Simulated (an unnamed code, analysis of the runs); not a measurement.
# From contact to tunnelling in a linear Bi chain, part 3 of 3

Wanted: the passage from contact to tunnelling in a linear Bi chain.

unnamed code; DFT PBEsol, plane waves, PAW; relaxation of a chain's period (the session's first sound run).

So far, conductance of the junction (G₀): step 4 (the open system, stretch of the bond -0.2 Å) 2.93; step 9 (stretch of the bond 1.8 Å) 0.294; step 11 (stretch of the bond 2.5 Å) 0.0657; step 12 (stretch of the bond 3.3 Å) 0.0110; step 13 (stretch of the bond 4.2 Å) 0.00151.

### 14. Side by side (continued)

The runs together. The transmission by energy, zero at the Fermi level:

```csv
energy (eV),-0.2,0.3,1.2,1.8,3.3,4.2
-2.000,0.980,0.939,0.292,0.0742,0.00149,1.4e-4
-1.790,0.981,0.943,0.316,0.0843,0.00183,1.8e-4
-1.615,1.14,0.946,0.335,0.0932,0.00216,2.2e-4
-1.405,2.44,1.87,0.399,0.111,0.00270,2.8e-4
-1.195,2.69,2.26,0.468,0.131,0.00336,3.6e-4
-0.985,2.77,2.46,0.549,0.155,0.00418,4.7e-4
-0.810,2.79,2.52,0.596,0.173,0.00497,5.8e-4
-0.600,2.83,2.58,0.643,0.195,0.00607,7.4e-4
-0.390,2.88,2.67,0.722,0.223,0.00747,9.5e-4
-0.215,2.91,2.74,0.818,0.255,0.00894,0.00117
-0.005,2.93,2.79,0.930,0.294,0.0110,0.00150
0.100,2.93,2.80,0.961,0.309,0.0120,0.00169
0.135,2.93,2.80,0.966,0.312,0.0124,0.00176
0.205,2.93,2.80,0.971,0.318,0.0131,0.00190
0.415,2.92,2.78,0.953,0.329,0.0153,0.00236
0.590,2.91,2.76,0.936,0.337,0.0174,0.00284
0.800,2.90,2.74,0.937,0.352,0.0205,0.00358
1.010,2.90,2.74,0.954,0.372,0.0244,0.00455
1.185,2.89,2.73,0.958,0.386,0.0281,0.00558
1.395,2.87,2.69,0.927,0.394,0.0333,0.00717
1.430,2.87,2.68,0.917,0.394,0.0343,0.00748
1.605,2.83,2.60,0.856,0.392,0.0396,0.00931
1.815,2.67,2.36,0.755,0.382,0.0475,0.0123
```

### 15. Fit

This step: exponential fit of the tunnelling conductance (analysis of the runs above).

A straight line through the logarithm tests for exponential decay.

Table of conductance of the junction by stretch of one bond:

```csv
stretch of one bond (Å),conductance of the junction (G₀)
1.800,0.294
2.500,0.0657
3.300,0.0110
4.200,0.00151
```

Least-squares line through the logarithm of the conductance of the junction (ln values against stretch of one bond). The fit:

```csv
slope,intercept,r.m.s. residual,points
-2.2,2.754,0.01449,4
```

By hand, from the two widest gaps: β = ln(0.0110 / 0.00151) / 0.9 Å = 2.21 per Å. With G ∝ exp(−2κd), κ = 1.103 Å⁻¹, and a flat barrier of ħ²κ²/2m = 3.81 eV·Å² × κ² = 4.63 eV would give it.

### 16. A repeat with changed settings

This step: DFT PBEsol, plane waves, PAW; transmission of a junction in a chain; changed: scf.occupations.width = null, scf.occupations.method = "tetrahedron" (unnamed code).

The atoms of the transmission run (1.2 Å) are kept and the input is varied, to see whether the result depends on it.

Contents of input.yaml:

```yaml
crystal:
  lattice:
    - [7.5, 0.0, 0.0]
    - [0.0, 7.5, 0.0]
    - [0.0, 0.0, 35.0358220959]
  atoms:
    - { symbol: Bi, position: [0.5, 0.5, 0.0] }
    - { symbol: Bi, position: [0.5, 0.5, 0.080479112] }
    - { symbol: Bi, position: [0.5, 0.5, 0.160958223] }
    - { symbol: Bi, position: [0.5, 0.5, 0.241437335] }
    - { symbol: Bi, position: [0.5, 0.5, 0.321916447] }
    - { symbol: Bi, position: [0.5, 0.5, 0.402395559] }
    - { symbol: Bi, position: [0.5, 0.5, 0.51712533] }
    - { symbol: Bi, position: [0.5, 0.5, 0.597604441] }
    - { symbol: Bi, position: [0.5, 0.5, 0.678083553] }
    - { symbol: Bi, position: [0.5, 0.5, 0.758562665] }
    - { symbol: Bi, position: [0.5, 0.5, 0.839041777] }
    - { symbol: Bi, position: [0.5, 0.5, 0.919520888] }
kpoints:
  mp_grid: { grid: [1, 1, 4] }
scf:
  occupations: { method: tetrahedron }
hamiltonian:
  xc: pbesol
output:
  transmission:
    e_range: [-2, 2]
    de: 0.035
    kmesh: [1, 1]
    reduced_basis: true
    leads: [[11, 0]]
  dos: { projected: true, e_range: [-4, 3] }
  write_potential: true
  write_density: true
  volumetric_format: npy
```

Command:

```bash
> dft run input.yaml --threads 4 --pin off --max-ram 8192MiB --backend cpu --events-out ev --progress --plain --runs-dir out
```

The job ended after 35 s (4 threads of Arm Neoverse V2, shared host; peak memory 3.2 GiB).

Numbers from this step:

```yaml
transmission_at_the_energy_nearest_the_fermi_level_one_spin: 0.9160
step_of_the_lead_s_hamiltonian: 28.9 meV
conductance_of_the_junction: 0.9163 G₀
```

The transmission, one spin by energy, zero at the Fermi level:

```csv
energy (eV),"transmission, one spin"
-2.000,0.289
-1.895,0.301
-1.790,0.313
-1.685,0.325
-1.615,0.333
-1.510,0.357
-1.405,0.393
-1.300,0.423
-1.195,0.459
-1.090,0.501
-0.985,0.541
-0.915,0.564
-0.810,0.590
-0.705,0.611
-0.600,0.635
-0.495,0.666
-0.390,0.708
-0.285,0.762
-0.215,0.801
-0.110,0.863
-0.005,0.916
0.100,0.952
0.205,0.966
0.240,0.967
0.310,0.964
0.415,0.953
0.485,0.945
0.590,0.935
0.695,0.932
0.800,0.934
0.905,0.942
1.010,0.951
1.115,0.958
1.185,0.958
1.290,0.951
1.395,0.932
1.500,0.902
1.605,0.864
1.710,0.820
1.815,0.767
1.885,0.720
```

It took 35 s against 43 s for the run it varies, and the conductance is 0.916 G₀ against 0.930 G₀.

The two runs compared:

```csv
quantity,this run,the run it varies,difference
"transmission at the energy nearest the Fermi level, one spin",0.91600,0.92965,-0.0136
conductance of the junction (G₀),0.91634,0.92970,-0.0134
```

### 17. Outcome

- conductance, bond stretched by -0.2 Å: 2.93 G₀
- conductance, bond stretched by 0.3 Å: 2.79 G₀
- conductance, bond stretched by 0.7 Å: 1.97 G₀
- conductance, bond stretched by 1.2 Å: 0.930 G₀
- conductance, bond stretched by 1.8 Å: 0.294 G₀
- conductance, bond stretched by 2.5 Å: 0.0657 G₀
- conductance, bond stretched by 3.3 Å: 0.0110 G₀
- conductance, bond stretched by 4.2 Å: 0.00151 G₀
- mean slope of −ln G over the 4 widest gaps: 2.20 per Å, one decade in 1.05 Å

**Reading.** The conductance falls from 2.93 G₀ to 0.00151 G₀ as the bond goes from -0.2 to 4.2 Å of stretch. If the last points tunnel through a flat barrier, the slope of 2.20 per Å, fitted over the 4 widest gaps, answers to an apparent barrier of 4.6 eV; this is no work function, since the chain's confinement and orbital character enter. The other bonds were kept at the relaxed length, so the jump to contact of a real chain is absent. Transport is coherent and elastic here: the atoms are frozen, so scattering by vibrations plays no part. Spin-orbit coupling is left out, which matters for the bands of heavy atoms. In 2 runs the program finds the step of the lead's Hamiltonian too large, so longer leads may change the transmission. The lead's cell of one atom keeps the chain straight and evenly spaced; a zigzag or dimerised form may lie lower.

[Logs are printed without paths, hosts, clocks, repeated set-up lines and the standing remarks that a program may print on its own settings, such as how far it seeks lower states.]

[Hosts, paths, dates, database ids (printed as entryN), source tags and the programs' standing remarks are cut or masked in the printed files.]
